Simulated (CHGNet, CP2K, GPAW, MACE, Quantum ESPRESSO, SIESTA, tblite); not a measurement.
# Random zinc-blende (B, In, Al)As solid solution (64 atoms): other programs against plane waves

Aim: forces, pressure and gap of random zinc-blende (B, In, Al)As solid solution (64 atoms) at one geometry, from other programs and methods, against plane-wave PBE.

Results are calculated, not measured.

### Step 1. The cell

The cell holds 64 atoms (11 Al, 32 As, 10 B and 11 In), with edges of 11.00, 11.00 and 11.00 Å. Recipe: zinc-blende lattice (a = 5.499 Å, the mean of the end members), 2 x 2 x 2 cells, metal sites filled at random with 10 B, 11 In, 11 Al; every coordinate displaced by a Gaussian of 0.02 Å. Then every atom was moved at random, 0.05 Å r.m.s. a Cartesian component. The density is 5.07 g/cm³.

### Step 2. The reference input

Quantum ESPRESSO 7.5: Kohn-Sham DFT, PBE, SSSP efficiency 1.3.0 pseudopotentials, plane waves. Its input, pw.in:

```
&control
  calculation = 'scf'
  pseudo_dir = './pseudo'
  outdir = './tmp'
  disk_io = 'none'
  tprnfor = .true.
  tstress = .true.
/
&system
  ibrav = 0
  nat = 64
  ntyp = 4
  ecutwfc = 50
  ecutrho = 400
  nosym = .true.
  occupations = 'smearing'
  smearing = 'fd'
  degauss = 0.003675
/
&electrons
  conv_thr = 3.2e-07
  electron_maxstep = 100
  mixing_beta = 0.2
  mixing_mode = 'local-TF'
  diagonalization = 'david'
/
ATOMIC_SPECIES
Al 26.982 Al.upf
As 74.922 As.upf
B 10.810 B.upf
In 114.818 In.upf
CELL_PARAMETERS angstrom
10.99800 0.00000 0.00000
0.00000 10.99800 0.00000
0.00000 0.00000 10.99800
ATOMIC_POSITIONS crystal
Al 0.99971 0.01089 0.99719
As 0.12439 0.12690 0.12488
B 0.00215 0.24859 0.25140
As 0.12303 0.37005 0.37507
[... 58 atom lines left out ...]
In 0.75326 0.74503 0.49565
As 0.87143 0.87398 0.62598
K_POINTS gamma
```

```console
$ OMP_NUM_THREADS=1 mpirun -np 4 pw.x -in pw.in > output.txt
```

Elapsed: 2.6 min, on 4 MPI ranks of Arm Neoverse V1, shared host; peak memory 2.8 GiB; 10 min of CPU time.

It converged with an r.m.s. force component of 1.8 eV/Å and a pressure of 12 GPa.

Its highest filled and lowest empty levels lie 0.80 eV apart on its k-points.

### Step 3. The other programs

- CHGNet: machine-learned potential, published weights.
- CP2K 2026.2: Gaussian basis with GTH pseudopotentials and a plane-wave density; labels give functional, basis (MOLOPT sets; SR short-range, UZH the newer set with its own potentials), grid cutoff/relative cutoff and solver (OT: orbital transformation; TRS4, TC2, SIGN: linear-scaling purification with its sparsity filter), or its built-in tight binding.
- GPAW 26.7.0: PAW with atomic orbitals (LCAO), plane waves or a real-space grid of spacing h.
- MACE: machine-learned potential, published weights.
- SIESTA 5.4.2: numerical atomic orbitals, whose automatically made sets are far from complete, with PseudoDojo norm-conserving potentials that we converted to its format (checked against plane waves on the same files for H, C, O, Si, Ge and Ca alone); labels give functional, basis size, energy shift and mesh cutoff.

All use the same cell and atoms, and the electronic-structure runs the same k-mesh.

### Step 4. Side by side

Differences are against the reference: forces as r.m.s. over components, share as that over the reference's r.m.s. force, slope as the fitted ratio of a run's forces to the reference's.

```
                                                          run  Δ force, r.m.s. (meV/Å)  share (%)  slope  Δ pressure (GPa)  Δ gap (eV)  cores  CPU time  memory (GiB)
                                                    reference                        -          -      -                 -           -      4    10 min           2.8
                                       CHGNet 0.3.0 potential                      588       32.1  1.215            -0.420           -      1         -             -
                                      CHGNet r2SCAN potential                      367       20.1  1.017             -4.26           -      1         -             -
      CP2K PBE, DZVP-UZH, 400/50 Ry, diagonalisation (coarse)                     35.3       1.93  1.013             0.537      0.0161      4         -             -
               CP2K PBE, DZVP-UZH, 800/50 Ry, diagonalisation                     35.0       1.91  1.013             0.537      0.0161      2         -             -
CP2K PBE, TZVP-MOLOPT (partly SR), 800/50 Ry, diagonalisation                     27.2       1.48  1.008             0.478     -0.0082      2         -             -
                                  GPAW LDA, LCAO dzp, h 0.2 Å                      108       5.92  0.954                 -     -0.0283      1         -             -
                                  GPAW PBE, LCAO dzp, h 0.2 Å                     52.8       2.89  1.022                 -      0.0503      1         -             -
            GPAW PBE, LCAO dzp, h 0.2 Å, other mixer settings                     52.9       2.89  1.022                 -      0.0502      1         -             -
                                 GPAW PBE, plane waves 550 eV                     35.2       1.93  0.987            -0.333     -0.0019      1         -             -
                                 MACE MP-0b3 medium potential                      225       12.3  1.028             0.831           -      1         -             -
                  SIESTA PBE, TZP, shift 0.01 Ry, mesh 300 Ry                     64.3       3.52  1.026            -0.346       0.143      2         -             -
```

Rows marked coarse were listed beforehand as settings not expected to be converged; some can still land near the reference.

Runs without a result: tblite GFN1-xTB (ended with an error or stopped unconverged).

CPU time is summed over cores on shared hosts, so it is rough.

### Step 5. Findings

Forces lie from 1.5 % (CP2K PBE, TZVP-MOLOPT (partly SR), 800/50 Ry, diagonalisation) to 32 % (CHGNet 0.3.0 potential) of the reference's r.m.s. force of 1.8 eV/Å away from it. Other PBE runs on plane waves or a grid: GPAW PBE, plane waves 550 eV 1.9 % of the r.m.s. force; the reference has errors of its own, so differences under a few per cent don't tell which side is nearer the exact PBE result. The PBE runs in local orbitals, coarse settings apart, differ by 1.5 % (CP2K PBE, TZVP-MOLOPT (partly SR), 800/50 Ry, diagonalisation) to 3.5 % (SIESTA PBE, TZP, shift 0.01 Ry, mesh 300 Ry); basis, grid and potentials can all enter. Machine-learned potentials differ by 12 % (MACE MP-0b3 medium potential) to 32 % (CHGNet 0.3.0 potential); they were trained on other programs' data, some at another functional.

Rows with another functional or a dispersion term differ by 5.9 % (GPAW LDA, LCAO dzp, h 0.2 Å), which mixes the change of model with differences of basis and potentials. Runs with settings chosen to be coarse differ by 1.9 % (CP2K PBE, DZVP-UZH, 400/50 Ry, diagonalisation), their programs' other errors included. From CP2K PBE, DZVP-UZH, 400/50 Ry, diagonalisation to the finer CP2K PBE, DZVP-UZH, 800/50 Ry, diagonalisation the share goes from 1.93 to 1.91 %, so the grid isn't what parts these runs from the reference. Pressures at PBE, coarse settings apart, lie -0.35 to +0.54 GPa from the reference's. Gaps at PBE, coarse settings apart, lie -0.01 to +0.14 eV from the reference's, on k-points that hold the band edges only if these fold onto them.

**Limits.** The potentials hold different valence shells: 366 electrons in the reference, 686 in SIESTA; this bears on differences. The reference's pressure holds the uncorrected Pulay stress of its 50 Ry basis, so small pressure differences may be the reference's own error. Machine-learned potentials mimic data converged in k, so the reference's own k-point error enters their differences. The host structure and its lattice constant were typed by rule, without a check against the phase diagram. The electronic-structure runs sample only Γ, in a cell whose shortest periodic width is 11 Å. The reference's pressure of 12 GPa reflects the volume that the recipe set, positions that aren't this level's minimum and the coarse k-sampling. Spin–orbit coupling is left out. Where levels are smeared, the DFT runs use Fermi–Dirac occupations at 580 K (0.05 eV), and energies are free energies. The atoms were displaced at random, and shares hang on the size of the forces that this gives. The reference's cutoffs and mesh weren't converged further here.

[Logs are printed without paths, hosts, clocks, repeated set-up lines and the standing remarks that a program may print on its own settings, such as how far it seeks lower states.]

[Hosts, paths, dates, database ids (printed as entryN), source tags and the programs' standing remarks are cut or masked in the printed files.]

[Cells were taken only where this reference lay near another plane-wave run.]
